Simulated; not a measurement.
**HfO2 (model cell, started as CdI2 type): from the cell to its phonons**

Aim: the vibrations of HfO2 (model cell, started as CdI2 type), their spectra, and whether the structure is stable.

Program: an electronic-structure code. Level of theory: DFT PBEsol, scalar-relativistic, plane waves, PAW. Results are calculated unless marked as measured.

The structure was built from a prototype and need not be the compound's stable phase.

## 1. Set-up

Symmetry: P-3m1, No. 164, trigonal system. Conventional cell: a = 3.059 Å, b = 3.059 Å, c = 4.956 Å, α = 90.00°, β = 90.00°, γ = 120.00°. Nearest to Hf lie 6 O at 2.16 Å. O has 3 Hf at 2.16 Å nearest. Farther neighbours and most contacts between anions are not listed.

Structure file:

```cif
data_structure
_symmetry_space_group_name_H-M 'P 1'
_symmetry_Int_Tables_number 1
_cell_length_a 3.0595
_cell_length_b 3.0595
_cell_length_c 4.9564
_cell_angle_alpha 90.000
_cell_angle_beta 90.000
_cell_angle_gamma 120.000
_cell_volume 40.18
loop_
_atom_site_label
_atom_site_type_symbol
_atom_site_fract_x
_atom_site_fract_y
_atom_site_fract_z
_atom_site_occupancy
Hf1 Hf 0.00000 0.00000 0.00000 1
O2 O 0.33333 0.66667 0.25000 1
O3 O 0.66667 0.33333 0.75000 1
```

## 2. Rough relaxation

A rough relaxation comes first, because large forces or stress need no tight tolerances yet.

Input file input.yaml:

```yaml
crystal:
  lattice:
    - [3.0595, 0.0, 0.0]
    - [-1.52975, 2.6496, 0.0]
    - [0.0, 0.0, 4.95639]
  atoms:
    - { symbol: Hf, position: [0.0, 0.0, 0.0] }
    - { symbol: O, position: [0.333333, 0.666667, 0.25] }
    - { symbol: O, position: [0.666667, 0.333333, 0.75] }
kpoints:
  mp_grid: { grid: [9, 9, 4] }
hamiltonian:
  xc: pbesol
scf:
  occupations: { method: gaussian, width: 0.1 }
output:
  forces: true
  stress: true
  eigenvalues: true
relax:
  adjacent_minimum: "off"
  f_tol: 0.05
  max_steps: 80
  cell: { stress_tol: 0.5 }
```

The run is started by

```console
$ dft run input.yaml --threads 4 --pin off --max-ram 7168MiB --backend cpu --events-out ev --progress --plain --runs-dir out
```

Numbers of over 12 decimals in the logs are rounded to 6 here.

Output:

```text
[...]
F+E_penalty+E_count = -16724.46114881 eV   max|allowed force component| = 1.854e-3 eV/Å   (the final SCF, on the basis selected at the relaxed cell)
  cell:  # Å, volume = 44.3003 Å³
    - [3.218758, 0, 0]
    - [-1.609379, 2.787526, 4.728806387017562e-18]
    - [0, 8.845783438919273e-18, 4.937415]
  atoms:
    - { symbol: Hf, position: [0, 0, -3.733305304281128e-18] }
    - { symbol: O, position: [0.333333, 0.666667, 0.195408] }
    - { symbol: O, position: [0.666667, 0.333333, 0.804592] }
[key lines of the parts left out:]
SCF converged after 6 iterations
Free energy (F): -16724.461149 eV
Fermi energy:    11.227989 eV
P = ⅓ Tr σ = 0.1575 GPa (1.575 kbar)
```

The job ended after 6.6 s (4 threads of Arm Neoverse V1, shared host; peak memory 0.37 GiB; 23 s of CPU time).

Step by step:

```
step  energy less that of the first step (eV)  largest force component (eV/Å)  pressure (GPa)  volume (Å³)
   1                                   0.0000                          3.5704           -6.31        40.18
   2                                  -1.0018                          0.5709           -0.71        42.17
   3                                  -1.0227                          0.0427            0.66        43.69
   4                                  -1.0219                          0.0259           -0.43        43.92
   5                                  -1.0225                          0.0004            0.00        43.82
  6*                                  -1.0513                          0.0062            0.93        43.82
   7                                  -1.0505                          0.0020            0.13        44.30
  8*                                  -1.0527                          0.0019            0.16        44.30
```

Relaxation steps marked * repeat the geometry before them on a plane-wave basis chosen anew for their cell, so energy and pressure can jump there.

Forces are held to the 12 operations that the run works with; a distortion that breaks them can't arise in this run.

```
conventional cell, symmetrised  before  after   change
                         a (Å)   3.059  3.219   +5.2 %
                         b (Å)   3.059  3.219   +5.2 %
                         c (Å)   4.956  4.937   -0.4 %
              volume (Å³/atom)   13.39  14.77  +10.3 %
```

The atoms that moved most (Å, as changes of fractional coordinates times the final cell):

```
atom     dx     dy      dz  length
  O3  0.000  0.000   0.270   0.270
  O2  0.000  0.000  -0.270   0.270
```

Final coordinates:

```xyz
3
Lattice="3.2188 0.0000 0.0000 -1.6094 2.7875 0.0000 0.0000 0.0000 4.9374" Properties=species:S:1:pos:R:3 pbc="T T T"
Hf    0.0000    0.0000    0.0000
O     0.0000    1.8584    0.9648
O     1.6094    0.9292    3.9726
```

A gap read on the k-mesh alone can miss the band edges.

Numbers from this step:

```yaml
pressure: 0.1575 GPa
gap_on_the_k_mesh: 4.690 eV
volume_per_atom: 14.77 Å³
direct_gap_on_mesh: 4.980 eV
```

In this step the volume went from 13.39 to 14.77 Å³/atom.

## 3. Relaxation

Harmonic phonons are second derivatives at a point where the forces vanish, and they are wanted at zero stress, so atoms and cell are relaxed first.

Input file input.yaml:

```yaml
crystal:
  lattice:
    - [3.2187576262, 0.0, 0.0]
    - [-1.6093788131, 2.7875258729, 0.0]
    - [0.0, 0.0, 4.9374152002]
  atoms:
    - { symbol: Hf, position: [0.0, 0.0, 0.0] }
    - { symbol: O, position: [0.3333333333, 0.6666666667, 0.1954076401] }
    - { symbol: O, position: [0.6666666667, 0.3333333333, 0.8045923599] }
kpoints:
  mp_grid: { grid: [9, 9, 4] }
hamiltonian:
  xc: pbesol
scf:
  occupations: { method: gaussian, width: 0.02 }
output:
  forces: true
  stress: true
  eigenvalues: true
  write_density: true
  write_potential: true
  elf: true
  volumetric_format: npy
relax:
  adjacent_minimum: "off"
  f_tol: 0.005
  max_steps: 80
  cell: { stress_tol: 0.05 }
```

Output:

```text
[...]
Crystal: 3 atoms, lattice volume = 44.300 Å³
Basis set: ecut = 420 eV, 881 PW (Γ), exchange–correlation on 48×48×72 points (8 copies of the dense FFT grid, shifted against one another)
Bands: 23, of which v1, the nominal top of the filled ones, is band 19 counted from 1 (18 counted from 0)
Symmetry: 12 space group operations
[...]
k-points: 43 of 324
[...]
SCF iter   1: F=—  HF=-16724.483980 eV  |F-HF|=—  |Δ(HF+E_count)|=         —  Δρ=1.58e-2  dr2=9.57e-2  ethr=1.77e-3  ⟨swp⟩=5.9  Hψ=3930  notcnv=0
[...]
SCF iter   7: F=-16724.461149 eV  HF=-16724.461149 eV  |F-HF|=2.55e-8  |Δ(HF+E_count)|=   2.42e-7  Δρ=5.87e-6  dr2=1.47e-8  ethr=2.63e-10  ⟨swp⟩=10.5  Hψ=7701  notcnv=0
SCF 1 converged in 7 iterations: F = -16724.461149 eV  dr2 = 1.47e-8
[...]
relax step   1: F+E_penalty+E_count = -16724.46114880 eV  Δ(F+E_penalty+E_count) = +0.000e0 eV  max|allowed force component| = 1.864e-3 eV/Å  Δτ_max = 0.0000 Å  P = +0.157 GPa  Ω = 44.300 Å³  (7 SCF iters, dr2 threshold 1.00e-7 eV, accepted)
Crystal: 3 atoms, lattice volume = 44.586 Å³
[...]
SCF iter   6: F=-16724.460261 eV  HF=-16724.460261 eV  |F-HF|=1.11e-7  |Δ(HF+E_count)|=   4.32e-7  Δρ=1.31e-5  dr2=5.78e-8  ethr=3.65e-10  ⟨swp⟩=10.4  Hψ=7847  notcnv=0
SCF 2 converged in 6 iterations: F = -16724.460261 eV  dr2 = 5.78e-8
  Residual-converged pass: ⟨swp⟩=1.0  Hψ=1162  notcnv=0  max |occ|·‖R‖ = 7.0e-9 eV (tolerance 1.0e-8 eV)  dr2=5.78e-8  dr2_onsite=1.08e-8  max |Δocc| = 0.0e0
relax step   2: F+E_penalty+E_count = -16724.46026141 eV  Δ(F+E_penalty+E_count) = +8.874e-4 eV  max|allowed force component| = 8.162e-3 eV/Å  Δτ_max = 0.0065 Å  P = -0.000 GPa  Ω = 44.586 Å³  energy of the carried Pulay correction = -1.165e-3 eV  (6 SCF iters, dr2 threshold 1.39e-7 eV, accepted)
Crystal: 3 atoms, lattice volume = 44.845 Å³
[...]
SCF iter   6: F=-16724.459355 eV  HF=-16724.459355 eV  |F-HF|=8.87e-8  |Δ(HF+E_count)|=   2.73e-7  Δρ=1.18e-5  dr2=4.91e-8  ethr=2.25e-10  ⟨swp⟩=10.2  Hψ=7728  notcnv=0
SCF 3 converged in 6 iterations: F = -16724.459355 eV  dr2 = 4.91e-8
[...]
relax step   3: F+E_penalty+E_count = -16724.45935466 eV  Δ(F+E_penalty+E_count) = +9.068e-4 eV  max|allowed force component| = 2.598e-3 eV/Å  Δτ_max = 0.0050 Å  P = -0.010 GPa  Ω = 44.845 Å³  energy of the carried Pulay correction = -2.210e-3 eV  (6 SCF iters, dr2 threshold 8.56e-8 eV, accepted)
[... from here on, the SCF cycles and remarks between the steps are left out ...]
relax step   4: F+E_penalty+E_count = -16724.46186920 eV  Δ(F+E_penalty+E_count) = -2.515e-3 eV  max|allowed force component| = 2.751e-3 eV/Å  Δτ_max = 0.0000 Å  P = +0.085 GPa  Ω = 44.845 Å³  stress off target by 1.48e-1 GPa  SCF on the basis re-selected at this cell (its energy is not comparable with the rows above)  (8 SCF iters)
relax step   5: F+E_penalty+E_count = -16724.46062650 eV  Δ(F+E_penalty+E_count) = +1.243e-3 eV  max|allowed force component| = 2.784e-3 eV/Å  Δτ_max = 0.0078 Å  P = +0.056 GPa  Ω = 45.205 Å³  energy of the carried Pulay correction = -1.484e-3 eV  (7 SCF iters, dr2 threshold 5.45e-8 eV, accepted)
relax step   6: F+E_penalty+E_count = -16724.45998110 eV  Δ(F+E_penalty+E_count) = +6.454e-4 eV  max|allowed force component| = 3.388e-2 eV/Å  Δτ_max = 0.0008 Å  P = -0.233 GPa  Ω = 45.347 Å³  energy of the carried Pulay correction = -2.086e-3 eV  (7 SCF iters, dr2 threshold 1.16e-8 eV, rejected (line search))
relax step   7: F+E_penalty+E_count = -16724.46035994 eV  Δ(F+E_penalty+E_count) = +2.666e-4 eV  max|allowed force component| = 2.264e-4 eV/Å  Δτ_max = 0.0012 Å  P = +0.009 GPa  Ω = 45.272 Å³  energy of the carried Pulay correction = -1.767e-3 eV  (9 SCF iters, accepted)
relax step   8: F+E_penalty+E_count = -16724.45997964 eV  Δ(F+E_penalty+E_count) = +3.803e-4 eV  max|allowed force component| = 1.461e-4 eV/Å  Δτ_max = 0.0019 Å  P = +0.001 GPa  Ω = 45.363 Å³  energy of the carried Pulay correction = -2.155e-3 eV  (8 SCF iters, accepted)
relax step   9: F+E_penalty+E_count = -16724.46226802 eV  Δ(F+E_penalty+E_count) = -2.288e-3 eV  max|allowed force component| = 2.856e-5 eV/Å  Δτ_max = 0.0000 Å  P = +0.043 GPa  Ω = 45.363 Å³  stress off target by 1.14e-1 GPa  SCF on the basis re-selected at this cell (its energy is not comparable with the rows above)  (6 SCF iters)
relax step  10: F+E_penalty+E_count = -16724.46099493 eV  Δ(F+E_penalty+E_count) = +1.273e-3 eV  max|allowed force component| = 1.026e-3 eV/Å  Δτ_max = 0.0070 Å  P = +0.023 GPa  Ω = 45.703 Å³  energy of the carried Pulay correction = -1.422e-3 eV  (7 SCF iters, dr2 threshold 3.23e-8 eV, accepted)
relax step  11: F+E_penalty+E_count = -16724.46055553 eV  Δ(F+E_penalty+E_count) = +4.394e-4 eV  max|allowed force component| = 4.986e-4 eV/Å  Δτ_max = 0.0021 Å  P = +0.000 GPa  Ω = 45.806 Å³  energy of the carried Pulay correction = -1.870e-3 eV  (9 SCF iters, accepted)
relax step  12: F+E_penalty+E_count = -16724.46249710 eV  Δ(F+E_penalty+E_count) = -1.942e-3 eV  max|allowed force component| = 4.080e-4 eV/Å  Δτ_max = 0.0000 Å  P = +0.018 GPa  Ω = 45.806 Å³  stress off target by 7.47e-2 GPa  SCF on the basis re-selected at this cell (its energy is not comparable with the rows above)  (6 SCF iters)
relax step  13: F+E_penalty+E_count = -16724.46142817 eV  Δ(F+E_penalty+E_count) = +1.069e-3 eV  max|allowed force component| = 1.714e-3 eV/Å  Δτ_max = 0.0055 Å  P = +0.006 GPa  Ω = 46.082 Å³  energy of the carried Pulay correction = -1.139e-3 eV  (7 SCF iters, dr2 threshold 1.39e-8 eV, accepted)
[...]
SCF iter   6: F=-16724.462655 eV  HF=-16724.462655 eV  |F-HF|=5.09e-11  |Δ(HF+E_count)|=  6.91e-10  Δρ=1.84e-7  dr2=2.42e-11  ethr=1.00e-12  ⟨swp⟩=5.3  Hψ=5690  notcnv=0
SCF 14 converged in 6 iterations: F = -16724.462655 eV  dr2 = 2.42e-11
relax step  14: F+E_penalty+E_count = -16724.46265549 eV  Δ(F+E_penalty+E_count) = -1.227e-3 eV  max|allowed force component| = 1.561e-3 eV/Å  Δτ_max = 0.0000 Å  P = +0.019 GPa  Ω = 46.082 Å³  stress off target by 4.51e-2 GPa  SCF on the basis re-selected at this cell (its energy is not comparable with the rows above)  (6 SCF iters)
[...]
SCF converged after 6 iterations
Free energy (F): -16724.462655 eV
[...]
Internal energy: -16724.462655 eV  (E = F + TS)
E sigma→0 (E₀):  -16724.462655 eV
Fermi energy:    10.586693 eV
[...]
--- Forces (eV/Å), atoms counted from 1 ---
  atom   1  Hf     0.00000000     0.00000000     0.00000000
  atom   2  O     -0.00000000     0.00000000    -0.00156147
  atom   3  O      0.00000000    -0.00000000     0.00156147
  max |Σ_I F_I| component: 4.63e-18 eV/Å
--- Stress (GPa, compression-positive) ---
        0.005741       0.000000       0.000000
        0.000000       0.005741       0.000000
        0.000000       0.000000       0.045121
  P = ⅓ Tr σ = 0.0189 GPa (0.189 kbar)
--- Band table (eV; the first three rows and the last of 43) ---
  k-point 0: bands = [... 15 lower, 4.6022, 7.9104, 7.9921, 7.9921, 13.3582, 13.3582, 13.4580, 16.0331]
  k-point 1: bands = [... 15 lower, 4.8049, 7.5652, 7.9820, 7.9820, 13.3434, 13.3434, 13.8514, 16.1222]
  k-point 2: bands = [... 15 lower, 5.0573, 7.1844, 7.9718, 7.9718, 13.3287, 13.3287, 14.3059, 16.3247]
  k-point 42: bands = [... 15 lower, 5.2607, 7.0938, 7.0938, 7.4561, 13.4972, 14.7015, 14.7015, 18.5841]
--- Relaxed structure (10 steps of the walk, 9 accepted, 4 SCFs on fresh bases) ---
[...]
cell:  # Å, volume = 46.0819 Å³
    - [3.219159, 0, 1.4323575191529707e-17]
    - [-1.609580, 2.787874, -7.161787595764915e-18]
    - [2.197165679589785e-17, 0, 5.134702]
  atoms:
    - { symbol: Hf, position: [0, 0, 0] }
    - { symbol: O, position: [0.333333, 0.666667, 0.187937] }
    - { symbol: O, position: [0.666667, 0.333333, 0.812063] }
```

Elapsed: 12 s, on 4 threads; peak memory 0.38 GiB.

Relaxation path:

```
step  energy less that of the first step (eV)  largest force component (eV/Å)  pressure (GPa)  volume (Å³)
   1                                   0.0000                          0.0019            0.16        44.30
   2                                   0.0009                          0.0082            0.00        44.59
   3                                   0.0018                          0.0026           -0.01        44.85
  4*                                  -0.0007                          0.0028            0.09        44.85
   5                                   0.0005                          0.0028            0.06        45.20
   6                                   0.0012                          0.0339           -0.23        45.35
   7                                   0.0008                          0.0002            0.01        45.27
   8                                   0.0012                          0.0001            0.00        45.36
  9*                                  -0.0011                          0.0000            0.04        45.36
  10                                   0.0002                          0.0010            0.02        45.70
  11                                   0.0006                          0.0005            0.00        45.81
 12*                                  -0.0013                          0.0004            0.02        45.81
  13                                  -0.0003                          0.0017            0.01        46.08
 14*                                  -0.0015                          0.0016            0.02        46.08
```

Relaxation steps marked * repeat the geometry before them on a plane-wave basis chosen anew for their cell, so energy and pressure can jump there. Relaxation step 6 was tried and not accepted.

The run keeps the 12 symmetry operations that it works with, so distortions that break them were not tested.

```
conventional cell, symmetrised  before  after  change
                         a (Å)   3.219  3.219  +0.0 %
                         b (Å)   3.219  3.219  +0.0 %
                         c (Å)   4.937  5.135  +4.0 %
              volume (Å³/atom)   14.77  15.36  +4.0 %
```

The atoms that moved most (Å, as changes of fractional coordinates times the final cell):

```
atom     dx     dy      dz  length
  O2  0.000  0.000  -0.038   0.038
  O3  0.000  0.000   0.038   0.038
```

Final coordinates:

```xyz
3
Lattice="3.2192 0.0000 0.0000 -1.6096 2.7879 0.0000 0.0000 0.0000 5.1347" Properties=species:S:1:pos:R:3 pbc="T T T"
Hf    0.0000    0.0000    0.0000
O     0.0000    1.8586    0.9650
O     1.6096    0.9293    4.1697
```

Numbers from this step:

```yaml
pressure: 0.01887 GPa
gap_on_the_k_mesh: 4.768 eV
volume_per_atom: 15.36 Å³
direct_gap_on_mesh: 5.021 eV
```

Electrostatic potential energy in the ac plane at fractional y = 0.333, with atoms of O within 0.2 Å of it. With pseudopotentials it is smooth inside the atoms' cores, unlike the true potential.

Ten even steps from '0' (-29 eV) to '9' (16 eV):
```
65444567888778877
66555677864224777
76666778620000377
77777788400000168
88888888400000168
88888988510000279
99999999841001589
99999999985446899
99999999999999999
99999999999999999
99999999999999999
99999999999999999
99999999999999999
99999999999999999
99999999999999999
99999999999999999
99999999999999999
99999999999999999
99999999999999999
98888889999999999
88888888999999998
87777788889999888
76666778888988887
66555677888888887
65445567888888877
65444567888888877
```
Columns run along a (3.2 Å; values clipped at the 3rd and 97th percentile), rows up along c (5.1 Å). Atoms in or near the plane, at fractional coordinates: O at (0.67, 0.81).

ELF in the ac plane at fractional y = 0.333, with atoms of O within 0.2 Å of it. It is the smooth field of the valence electrons, not physical close to the nuclei.

Ten even steps from '_' (0.00) to '@' (0.84):
```
..::----::......==##%%@@%%%%**--..
....::::......--##@@@@@@@@@@%%++::
............::**@@@@%%%%%%@@@@%%==
--..______..==%%@@@@##==++##@@@@**
==..______::++%%@@@@**--==##@@@@%%
++::______--**@@@@@@%%****%%@@@@%%
++::______--**%%@@@@@@@@@@@@@@@@%%
==..______::++##@@@@@@@@@@@@@@%%##
--..______..==**##%%@@@@@@@@%%##++
..__________::==++####%%####**++--
______________..--==++++++++--::..
__________________....::::....____
__________________________________
__________________________________
____......________________________
..::------::..____________________
--==++++++==::..________________..
==********++==::..____________..--
++**######**++--..____________..--
++**######**++--..____________::--
==++++**++++==--..____________..--
----======----::..____________..::
::::::::::::......____________....
..::::::::....____....::......__..
..::::--::....__..::--====--......
..::------::....::==**####++--....
```
Columns run along a (3.2 Å), rows up along c (5.1 Å). Atoms in or near the plane, at fractional coordinates: O at (0.67, 0.81).

Valence density in the ac plane at fractional y = 0.333, with atoms of O within 0.2 Å of it. It is the smooth field of the valence electrons, not physical close to the nuclei.

Ten steps, logarithmic in the rise over the least value, from '0' (0.0 e/Å³) to '9' (7.4 e/Å³):
```
45555443445555443
44444434566776544
33333334678888654
33222335689999764
32212235689999864
32111234689998754
21111124568887653
11000123456666532
10000012234444321
00000001122222211
00000000011111100
00000000000000000
00000000000000000
00000000000000000
00000000000000000
00110000000000000
11111110000000000
12222211000000001
23333221100000011
33444322110000112
34444332111001122
34444432211111122
34554432211111123
44555432222222223
45565433222222223
45665443333443333
```
Columns run along a (3.2 Å), rows up along c (5.1 Å). Atoms in or near the plane, at fractional coordinates: O at (0.67, 0.81).

In this step the volume went from 14.77 to 15.36 Å³/atom.

[end of part 1 of 3]

[Logs are printed without paths, hosts, clocks, repeated set-up lines and the standing remarks that a program may print on its own settings, such as how far it seeks lower states.]

[Hosts, paths, dates, database ids (printed as entryN), source tags and the programs' standing remarks are cut or masked in the printed files.]
